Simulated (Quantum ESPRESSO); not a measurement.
# ordered Ga(1-x)In(x)P in the cubic cell, stepped through the share x of In, part 6 of 7

Wanted: a table for ordered Ga(1-x)In(x)P in the cubic cell against the share x of In, and what can be fitted to it.

Quantum ESPRESSO 7.5; plane-wave DFT, LDA, GBRV ultrasoft pseudopotentials.

So far. Step 5 (Variable-cell relaxation, 0.25):  The last row is no step: it is a fresh SCF in the final cell with a new plane-wave basis, +2 meV from the row before. Step 8 (Relaxing cell and ions, 0.5):  The last row is no step: it is a fresh SCF in the final cell with a new plane-wave basis, +2 meV from the row before.

## 11. Variable-cell relaxation, 0.75

System of this step: Ga(1-x)In(x)P, x = 3/4, cubic cell. Symmetry: P-43m, No. 215, cubic system. Conventional cell: a = 5.742 Å, b = 5.742 Å, c = 5.742 Å, α = 90.00°, β = 90.00°, γ = 90.00°. In has 4 P at 2.49 Å nearest. Nearest to Ga lie 4 P at 2.49 Å. Nearest to P lie 3 In at 2.49 Å and 1 Ga at 2.49 Å. Farther neighbours are not listed.

Contents of m3.relax.in:

```
&control
  prefix = 'm3.relax'
  outdir = './out'
  pseudo_dir = './pseudo'
  nstep = 60
  forc_conv_thr = 0.0004
  calculation = 'vc-relax'
/
&system
  ibrav = 0
  nat = 8
  ntyp = 3
  ecutwfc = 50
  ecutrho = 250
  occupations = 'fixed'
/
&electrons
  conv_thr = 1e-10
  mixing_beta = 0.6
  electron_maxstep = 120
/
&ions
/
&cell
  cell_dofree = 'xyz'
  press_conv_thr = 0.3
/
ATOMIC_SPECIES
  In  114.8180  in_lda_v1.4.uspp.F.UPF
  Ga  69.7230  ga_lda_v1.4.uspp.F.UPF
  P   30.9738  p_lda_v1.5.uspp.F.UPF
CELL_PARAMETERS angstrom
  5.74224500000000 0.00000000000000 0.00000000000000
  0.00000000000000 5.74224500000000 0.00000000000000
  0.00000000000000 0.00000000000000 5.74224500000000
ATOMIC_POSITIONS crystal
  In  0.000000000000 0.000000000000 0.000000000000
  In  0.500000000000 0.500000000000 0.000000000000
  In  0.500000000000 0.000000000000 0.500000000000
  Ga  0.000000000000 0.500000000000 0.500000000000
  P   0.250000000000 0.250000000000 0.250000000000
  P   0.750000000000 0.750000000000 0.250000000000
  P   0.750000000000 0.250000000000 0.750000000000
  P   0.250000000000 0.750000000000 0.750000000000
K_POINTS automatic
  4 4 4 0 0 0
```

Run with:

```
$ OMP_NUM_THREADS=1 mpirun -n 4 pw.x -nk 4 -in m3.relax.in > m3.relax.out
```

The log of the run:

```text
[banner, memory and clock lines left out]
Program PWSCF v.7.5 starts
[...]
Message from routine setup:
[...]
number of electrons       =        78.00
     number of Kohn-Sham states=           39
     kinetic-energy cutoff     =      50.0000  Ry
     charge density cutoff     =     250.0000  Ry
[...]
number of k points=    10
[...]
Dense  grid:    85159 G-vectors     FFT dimensions: (  60,  60,  60)
[...]
Starting wfcs are   55 randomized atomic wfcs
[...]
estimated scf accuracy    <     134.93418227 Ry
[...]
estimated scf accuracy    <     411.69987270 Ry
[...]
estimated scf accuracy    <      58.37172870 Ry
[...]
estimated scf accuracy    <       6.31229212 Ry
[...]
estimated scf accuracy    <       2.71390011 Ry
[...]
estimated scf accuracy    <       1.04087669 Ry
[...]
estimated scf accuracy    <       0.06729402 Ry
[...]
estimated scf accuracy    <       0.01833144 Ry
[...]
estimated scf accuracy    <       0.00802703 Ry
[...]
estimated scf accuracy    <       0.00263828 Ry
[...]
estimated scf accuracy    <       0.00056255 Ry
[...]
estimated scf accuracy    <       0.00057382 Ry
[...]
estimated scf accuracy    <       0.00001841 Ry
[...]
estimated scf accuracy    <       0.00001714 Ry
[...]
estimated scf accuracy    <       0.00000707 Ry
[...]
estimated scf accuracy    <       0.00000131 Ry
[...]
estimated scf accuracy    <       0.00000001 Ry
[...]
estimated scf accuracy    <       0.00000001 Ry
[...]
estimated scf accuracy    <          4.9E-09 Ry
[...]
estimated scf accuracy    <          1.2E-10 Ry
[...]
estimated scf accuracy    <          1.3E-10 Ry
[...]
highest occupied level (ev):     7.0547
!    total energy              =    -876.68891867 Ry
     estimated scf accuracy    <          6.4E-12 Ry
[...]
one-electron contribution =    -583.74665987 Ry
     hartree contribution      =     336.27579479 Ry
     xc contribution           =    -183.15442686 Ry
     ewald contribution        =    -446.06362673 Ry
     convergence has been achieved in  22 iterations
[...]
Total force =     0.088280     Total SCF correction =     0.000005
[...]
estimated scf accuracy    <       0.00030656 Ry
[...]
estimated scf accuracy    <       0.00019903 Ry
[...]
estimated scf accuracy    <       0.00000518 Ry
[...]
estimated scf accuracy    <       0.00000169 Ry
[...]
estimated scf accuracy    <       0.00000010 Ry
[...]
estimated scf accuracy    <          4.6E-09 Ry
[...]
estimated scf accuracy    <          6.1E-10 Ry
[...]
highest occupied level (ev):     7.0752
!    total energy              =    -876.69603870 Ry
     estimated scf accuracy    <          1.1E-11 Ry
[...]
one-electron contribution =    -584.08767967 Ry
     hartree contribution      =     336.51384958 Ry
     xc contribution           =    -183.15849634 Ry
     ewald contribution        =    -445.96371227 Ry
     convergence has been achieved in   8 iterations
[...]
Total force =     0.071559     Total SCF correction =     0.000003
[...]
WARNING: bfgs curvature condition failed, Theta= 0.984
[...]
estimated scf accuracy    <       0.00077144 Ry
[...]
estimated scf accuracy    <       0.00047490 Ry
[...]
estimated scf accuracy    <       0.00001123 Ry
[...]
estimated scf accuracy    <       0.00000552 Ry
[...]
estimated scf accuracy    <       0.00000053 Ry
[...]
estimated scf accuracy    <       0.00000002 Ry
[...]
estimated scf accuracy    <          8.1E-09 Ry
[...]
estimated scf accuracy    <          5.8E-11 Ry
[...]
estimated scf accuracy    <          6.9E-11 Ry
[...]
highest occupied level (ev):     7.1220
!    total energy              =    -876.70390022 Ry
     estimated scf accuracy    <          4.1E-12 Ry
[...]
one-electron contribution =    -584.37645087 Ry
     hartree contribution      =     336.80515542 Ry
     xc contribution           =    -183.17261033 Ry
     ewald contribution        =    -445.95999444 Ry
     convergence has been achieved in  10 iterations
[...]
Total force =     0.044486     Total SCF correction =     0.000004
[...]
estimated scf accuracy    <       0.00198365 Ry
[...]
estimated scf accuracy    <       0.00130719 Ry
[...]
estimated scf accuracy    <       0.00002768 Ry
[...]
estimated scf accuracy    <       0.00001576 Ry
[...]
estimated scf accuracy    <       0.00000141 Ry
[...]
estimated scf accuracy    <       0.00000009 Ry
[...]
estimated scf accuracy    <       0.00000001 Ry
[...]
estimated scf accuracy    <          5.4E-10 Ry
[...]
estimated scf accuracy    <          4.3E-11 Ry
[...]
highest occupied level (ev):     7.2056
!    total energy              =    -876.70840569 Ry
     estimated scf accuracy    <          2.7E-12 Ry
[...]
one-electron contribution =    -584.72831576 Ry
     hartree contribution      =     337.24742387 Ry
     xc contribution           =    -183.20434567 Ry
     ewald contribution        =    -446.02316812 Ry
     convergence has been achieved in  10 iterations
[...]
Total force =     0.001993     Total SCF correction =     0.000002
[...]
estimated scf accuracy    <       0.00000294 Ry
[...]
estimated scf accuracy    <       0.00000190 Ry
[...]
estimated scf accuracy    <       0.00000004 Ry
[...]
estimated scf accuracy    <       0.00000002 Ry
[...]
estimated scf accuracy    <          1.9E-09 Ry
[...]
estimated scf accuracy    <          5.9E-11 Ry
[...]
estimated scf accuracy    <          1.3E-11 Ry
[...]
highest occupied level (ev):     7.2069
!    total energy              =    -876.70841136 Ry
     estimated scf accuracy    <          9.3E-14 Ry
[...]
one-electron contribution =    -584.62634817 Ry
     hartree contribution      =     337.19767937 Ry
     xc contribution           =    -183.20465128 Ry
     ewald contribution        =    -446.07509128 Ry
     convergence has been achieved in   8 iterations
[...]
Total force =     0.000007     Total SCF correction =     0.000000
[...]
estimated scf accuracy    <       0.00000004 Ry
[...]
estimated scf accuracy    <       0.00000001 Ry
[...]
estimated scf accuracy    <          3.5E-10 Ry
[...]
estimated scf accuracy    <          4.4E-11 Ry
[...]
estimated scf accuracy    <          3.0E-12 Ry
[...]
highest occupied level (ev):     7.2101
!    total energy              =    -876.70841208 Ry
     estimated scf accuracy    <          3.9E-13 Ry
[...]
one-electron contribution =    -584.56813206 Ry
     hartree contribution      =     337.17676624 Ry
     xc contribution           =    -183.20581208 Ry
     ewald contribution        =    -446.11123418 Ry
     convergence has been achieved in   6 iterations
[...]
Total force =     0.000006     Total SCF correction =     0.000001
[...]
number of electrons       =        78.00
     number of Kohn-Sham states=           39
     kinetic-energy cutoff     =      50.0000  Ry
     charge density cutoff     =     250.0000  Ry
[...]
number of k points=    10
[...]
Dense  grid:    84127 G-vectors     FFT dimensions: (  60,  60,  60)
[...]
Starting wfcs are   55 randomized atomic wfcs
[...]
estimated scf accuracy    <     133.36977207 Ry
[...]
estimated scf accuracy    <     391.20267774 Ry
[...]
estimated scf accuracy    <      57.59013070 Ry
[...]
estimated scf accuracy    <       5.74274920 Ry
[...]
estimated scf accuracy    <       2.49002819 Ry
[...]
estimated scf accuracy    <       1.18878006 Ry
[...]
estimated scf accuracy    <       0.18826453 Ry
[...]
estimated scf accuracy    <       0.00648659 Ry
[...]
estimated scf accuracy    <       0.00474071 Ry
[...]
estimated scf accuracy    <       0.00338206 Ry
[...]
estimated scf accuracy    <       0.00049503 Ry
[...]
estimated scf accuracy    <       0.00068280 Ry
[...]
estimated scf accuracy    <       0.00069886 Ry
[...]
estimated scf accuracy    <       0.00047214 Ry
[...]
estimated scf accuracy    <       0.00024657 Ry
[...]
estimated scf accuracy    <       0.00010220 Ry
[...]
estimated scf accuracy    <       0.00005824 Ry
[...]
estimated scf accuracy    <       0.00004864 Ry
[...]
estimated scf accuracy    <       0.00000465 Ry
[...]
estimated scf accuracy    <       0.00000094 Ry
[...]
estimated scf accuracy    <       0.00000041 Ry
[...]
estimated scf accuracy    <          7.5E-09 Ry
[...]
estimated scf accuracy    <          3.9E-09 Ry
[...]
estimated scf accuracy    <          1.7E-10 Ry
[...]
estimated scf accuracy    <          3.4E-11 Ry
[...]
estimated scf accuracy    <          1.0E-11 Ry
[...]
highest occupied level (ev):     7.2101
!    total energy              =    -876.70830116 Ry
     estimated scf accuracy    <          1.7E-13 Ry
[...]
one-electron contribution =    -584.56796562 Ry
     hartree contribution      =     337.17668701 Ry
     xc contribution           =    -183.20578836 Ry
     ewald contribution        =    -446.11123418 Ry
     convergence has been achieved in  27 iterations
[...]
Total force =     0.000007     Total SCF correction =     0.000001
[...]
```

Run time: 4.5 min. Hardware: 4 MPI ranks of Arm Neoverse V1, shared host; peak memory 0.82 GiB.

Step by step:

| step | energy less that of the first step (eV) | largest force (eV/Å) | volume (Å³) |
| --- | --- | --- | --- |
| 1 | 0.0000 | 1.1349 | 189.34 |
| 2 | -0.0969 | 0.9199 | 188.98 |
| 3 | -0.2038 | 0.5719 | 188.17 |
| 4 | -0.2651 | 0.0256 | 186.67 |
| 5 | -0.2652 | 0.0001 | 186.67 |
| 6 | -0.2652 | 0.0001 | 186.62 |
| 7 | -0.2637 | 0.0001 | 186.62 |

| conventional cell, symmetrised | before | after | change |
| --- | --- | --- | --- |
| a (Å) | 5.742 | 5.715 | -0.5 % |
| b (Å) | 5.742 | 5.715 | -0.5 % |
| c (Å) | 5.742 | 5.715 | -0.5 % |
| volume (Å³/atom) | 23.67 | 23.33 | -1.4 % |

The atoms that moved most (Å, as changes of fractional coordinates times the final cell):

| atom | dx | dy | dz | length |
| --- | --- | --- | --- | --- |
| P8 | -0.063 | -0.063 | -0.063 | 0.108 |
| P7 | 0.063 | 0.063 | -0.063 | 0.108 |
| P6 | 0.063 | -0.063 | 0.063 | 0.108 |
| P5 | -0.063 | 0.063 | 0.063 | 0.108 |

The relaxed structure:

```cif
data_structure
_symmetry_space_group_name_H-M 'P 1'
_symmetry_Int_Tables_number 1
_cell_length_a 5.7146
_cell_length_b 5.7146
_cell_length_c 5.7146
_cell_angle_alpha 90.000
_cell_angle_beta 90.000
_cell_angle_gamma 90.000
_cell_volume 186.62
loop_
_atom_site_label
_atom_site_type_symbol
_atom_site_fract_x
_atom_site_fract_y
_atom_site_fract_z
_atom_site_occupancy
In1 In 0.00000 0.00000 0.00000 1
In2 In 0.50000 0.50000 0.00000 1
In3 In 0.50000 0.00000 0.50000 1
Ga4 Ga 0.00000 0.50000 0.50000 1
P5 P 0.23905 0.26095 0.26095 1
P6 P 0.76095 0.73905 0.26095 1
P7 P 0.76095 0.26095 0.73905 1
P8 P 0.23905 0.73905 0.73905 1
```

 The last row is no step: it is a fresh SCF in the final cell with a new plane-wave basis, +2 meV from the row before.

This step gave:

| Quantity | Value |
| --- | --- |
| free energy | -11928.2241 eV |
| valence top, on the run's zero | 7.210 eV |

## 12. Ground state, 0.75

Contents of m3.scf.in:

```
&control
  prefix = 'm3.scf'
  outdir = './out'
  pseudo_dir = './pseudo'
  calculation = 'scf'
  tprnfor = .true.
/
&system
  ibrav = 0
  nat = 8
  ntyp = 3
  ecutwfc = 40
  ecutrho = 200
  occupations = 'fixed'
  nbnd = 43
/
&electrons
  conv_thr = 1e-09
  mixing_beta = 0.6
  electron_maxstep = 120
/
ATOMIC_SPECIES
  In  114.8180  in_lda_v1.4.uspp.F.UPF
  Ga  69.7230  ga_lda_v1.4.uspp.F.UPF
  P   30.9738  p_lda_v1.5.uspp.F.UPF
CELL_PARAMETERS angstrom
  5.71463949900000 0.00000000000000 0.00000000000000
  0.00000000000000 5.71463949900000 0.00000000000000
  0.00000000000000 0.00000000000000 5.71463949900000
ATOMIC_POSITIONS crystal
  In  0.000000000000 0.000000000000 0.000000000000
  In  0.500000000000 0.500000000000 0.000000000000
  In  0.500000000000 0.000000000000 0.500000000000
  Ga  0.000000000000 0.500000000000 0.500000000000
  P   0.239050308700 0.260949691300 0.260949691300
  P   0.760949691300 0.739050308700 0.260949691300
  P   0.760949691300 0.260949691300 0.739050308700
  P   0.239050308700 0.739050308700 0.739050308700
K_POINTS automatic
  6 6 6 0 0 0
```

Run with:

```
$ OMP_NUM_THREADS=1 mpirun -n 4 pw.x -nk 4 -in m3.scf.in > m3.scf.out
```

The log of the run:

```text
[banner, memory and clock lines left out]
Program PWSCF v.7.5 starts
[...]
Message from routine setup:
[...]
number of electrons       =        78.00
     number of Kohn-Sham states=           43
     kinetic-energy cutoff     =      40.0000  Ry
     charge density cutoff     =     200.0000  Ry
[...]
number of k points=    20
[...]
Dense  grid:    60245 G-vectors     FFT dimensions: (  50,  50,  50)
[...]
Starting wfcs are   55 randomized atomic wfcs
[...]
estimated scf accuracy    <     134.15997507 Ry
[...]
estimated scf accuracy    <     429.25999060 Ry
[...]
estimated scf accuracy    <      57.82446732 Ry
[...]
estimated scf accuracy    <       5.38632343 Ry
[...]
estimated scf accuracy    <       2.53107887 Ry
[...]
estimated scf accuracy    <       1.75237413 Ry
[...]
estimated scf accuracy    <       0.39225984 Ry
[...]
estimated scf accuracy    <       0.04380916 Ry
[...]
estimated scf accuracy    <       0.01184423 Ry
[...]
estimated scf accuracy    <       0.00069161 Ry
[...]
estimated scf accuracy    <       0.00043017 Ry
[...]
estimated scf accuracy    <       0.00021806 Ry
[...]
estimated scf accuracy    <       0.00000991 Ry
[...]
estimated scf accuracy    <       0.00000056 Ry
[...]
estimated scf accuracy    <       0.00000032 Ry
[...]
estimated scf accuracy    <       0.00000002 Ry
[...]
estimated scf accuracy    <          3.4E-09 Ry
[...]
highest occupied, lowest unoccupied level (ev):     7.2089    7.9876
!    total energy              =    -876.69537934 Ry
     estimated scf accuracy    <          2.3E-11 Ry
[...]
one-electron contribution =    -584.55323050 Ry
     hartree contribution      =     337.17337565 Ry
     xc contribution           =    -183.20429030 Ry
     ewald contribution        =    -446.11123418 Ry
     convergence has been achieved in  18 iterations
[...]
Total force =     0.000054     Total SCF correction =     0.000005
[...]
```

Wall time 58 s (4 MPI ranks); peak memory 0.59 GiB.

Read from the output:

| Property | Result |
| --- | --- |
| free energy | -11928.0483 eV |
| valence top, on the run's zero | 7.209 eV |
| conduction bottom, on the run's zero | 7.988 eV |
| gap by band count | 0.7788 eV |

## 13. Complex band structure, 0.75

Contents of m3.cbs.in:

```
&inputcond
  outdir = './out'
  prefixl = 'm3.scf'
  band_file = 'm3.cbs'
  ikind = 0
  ewind = 4.0
  epsproj = 1e-05
  nz1 = 7
  energy0 = 3.5
  denergy = -0.1
/
3
  0.00000000 0.00000000 1.00000000
  0.50000000 0.00000000 1.00000000
  0.50000000 0.50000000 1.00000000
46
```

Run with:

```
$ OMP_NUM_THREADS=1 mpirun -n 4 pwcond.x -in m3.cbs.in > m3.cbs.out
```

The log of the run:

```text
[banner, memory and clock lines left out]
Program PWCOND v.7.5 starts

          URL

     ./out/m3.scf.save/

     IMPORTANT: XC functional enforced from input :
     Exchange-correlation= PZ
                           (   1   1   0   0   0   0   0)
     Any further DFT definition will be discarded
     Please, verify this is what you really want

     Reading collected, re-writing distributed wavefunctions

===== INPUT FILE containing the left lead =====

     GEOMETRY:

     lattice parameter (alat)  =      10.7991  a.u.
     the volume                =    1259.3983 (a.u.)^3
[...]
0.3334041   0.0000000  -1.0000000
   0.4063274   0.0000000  -1.0000000
   0.4390357  -0.0000000  -1.0000000
   0.4390357  -0.0000000  -1.0000000
 Left moving states:
   k1(2pi/a)   k2(2pi/a)   E-Ef (eV)
  -0.3334041   0.0000000  -1.0000000
  -0.4063274   0.0000000  -1.0000000
  -0.4390357   0.0000000  -1.0000000
  -0.4390357   0.0000000  -1.0000000

Note: The following floating-point exceptions are signalling: IEEE_UNDERFLOW_FLAG
Note: The following floating-point exceptions are signalling: IEEE_UNDERFLOW_FLAG
Note: The following floating-point exceptions are signalling: IEEE_UNDERFLOW_FLAG
Note: The following floating-point exceptions are signalling: IEEE_UNDERFLOW_FLAG
```

Run time: 39 min. Hardware: 4 MPI ranks; peak memory 0.79 GiB.

K across = (0, 0) in the cell's reciprocal vectors; values within 0.0025 1/Å of each other count once, columns are sorted by size at each energy, a dash where no further value was kept. Table of Im kz of the slowest decaying states by energy, zero at the highest filled level of the SCF mesh:

| energy (eV) | decay 1 (Å⁻¹) | decay 2 (Å⁻¹) | decay 3 (Å⁻¹) |
| --- | --- | --- | --- |
| -1.00 | 0.289 | 0.338 | 0.821 |
| -0.80 | 0.289 | 0.293 | 0.34 |
| -0.60 | 0.286 | 0.295 | 0.34 |
| -0.40 | 0.279 | 0.294 | 0.338 |
| -0.10 | 0.264 | 0.289 | 0.332 |
| 0.00 | 0.005 | 0.011 | 0.256 |
| 0.10 | 0.038 | 0.112 | 0.246 |
| 0.30 | 0.055 | 0.207 | 0.274 |
| 0.50 | 0.054 | 0.22 | 0.264 |
| 0.70 | 0.034 | 0.225 | 0.25 |
| 0.90 | 0.224 | 0.234 | 0.277 |
| 1.10 | 0.202 | 0.214 | 0.233 |
| 1.40 | 0.118 | 0.176 | 0.221 |
| 1.60 | 0.12 | 0.141 | 0.185 |
| 1.80 | 0.09 | 0.122 | 0.165 |
| 2.00 | 0.128 | 0.284 | 1.22 |
| 2.20 | 0.008 | 0.051 | 0.282 |
| 2.40 | 0.277 | 1.19 | 1.45 |
| 2.60 | 0.05 | 0.268 | 1.17 |
| 2.90 | 0.041 | 0.249 | 1.15 |
| 3.10 | 0.067 | 0.231 | 1.13 |
| 3.30 | 0.121 | 0.208 | 1.11 |
| 3.50 | 0.132 | 0.178 | 1.10 |

(Part 6 of 7 ends here.)

[Logs are printed without paths, hosts, clocks, repeated set-up lines and the standing remarks that a program may print on its own settings, such as how far it seeks lower states.]

[Hosts, paths, dates, database ids (printed as entryN), source tags and the programs' standing remarks are cut or masked in the printed files.]

[Maps of the electrostatic potential energy from the unnamed code leave out the sawtooth potential of an applied field or a dipole correction, so their vacuum need not be flat; planar profiles and work functions include it.]
